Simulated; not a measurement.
Generalised stacking fault on (110) of a LiCl-LiBr solid solution (56 atoms): cost and accuracy of settings. The cell holds 56 atoms: 28 Li, 10 Br and 18 Cl. Its edges and angles: a = 7.448 Å, b = 5.266 Å, c = 26.296 Å, α = 90.0°, β = 87.3°, γ = 90.0°. It derives from LiCl and LiBr. rock-salt LiCl (a = 5.2663 A), cell with z along [110], 2 x 1 x 7 periods; the third cell vector is tilted by 0.333 of 1/2[1-10] and lengthened by 0.2 A, so the cell holds one fault; displaced by a Gaussian of 0.01 A; 10 of 28 Cl sites given to Br at random (lattice constant by Vegard's rule between LiCl and LiBr). The structure's axis is c. The calculation used Kohn-Sham DFT, PBE, PAW (set soft_2), plane waves (and 2 further levels or steps), with cutoff 420 eV, 2×3×1 k-mesh, Gaussian occupations, smearing width 0.025 eV, threads 4, repeats 1×1×1 in one of its runs. The free energy per atom is -948.0105 eV/atom. The density is 2.63 g/cm³, the pressure is 1.074 GPa and the r.m.s. force component is 0.3402 eV/Å. The spacing of highest filled and lowest empty level is 5.397 eV. The wall time of the 6 DFT runs is 4.2 min. It took 6 runs, 4.2 min in all on 4 threads of Intel Xeon Platinum 8259CL at 2.50GHz (Skylake/Cascade Lake), shared host (the runs of this entry). Tightening the reference moves its forces by 0.0062 % with a cutoff of 500 eV, within the tolerance. No finished run tests a denser k-mesh on its own, so convergence there is open. Of the other numerical variants, scf.eigensolver.kind = "davidson", scf.n_extra_bands = 16, scf.occupations.method = "tetrahedron_uncorrected" and scf.occupations.width removed (0.0023 %) and support functions medium (0.038 %) stay within 1 % of the reference; Γ point alone (8.5 %) lies over 1 %. The change to functional PBEsol moves the forces by 7.4 meV/Å r.m.s. (2.2 %). At 56 atoms the run with support functions medium takes roughly 2.4 times the time of plane waves (whose run also made extra analyses, so the like-for-like ratio is larger), in 17 SCF cycles against 7. The geometry was built by rule, was displaced at random and isn't relaxed at this level: its force components are 0.34 eV/Å r.m.s. The host structure and its lattice constant were typed by rule, without a check against the phase diagram.

[Hosts, paths, dates, database ids (printed as entryN), source tags and the programs' standing remarks are cut or masked in the printed files.]
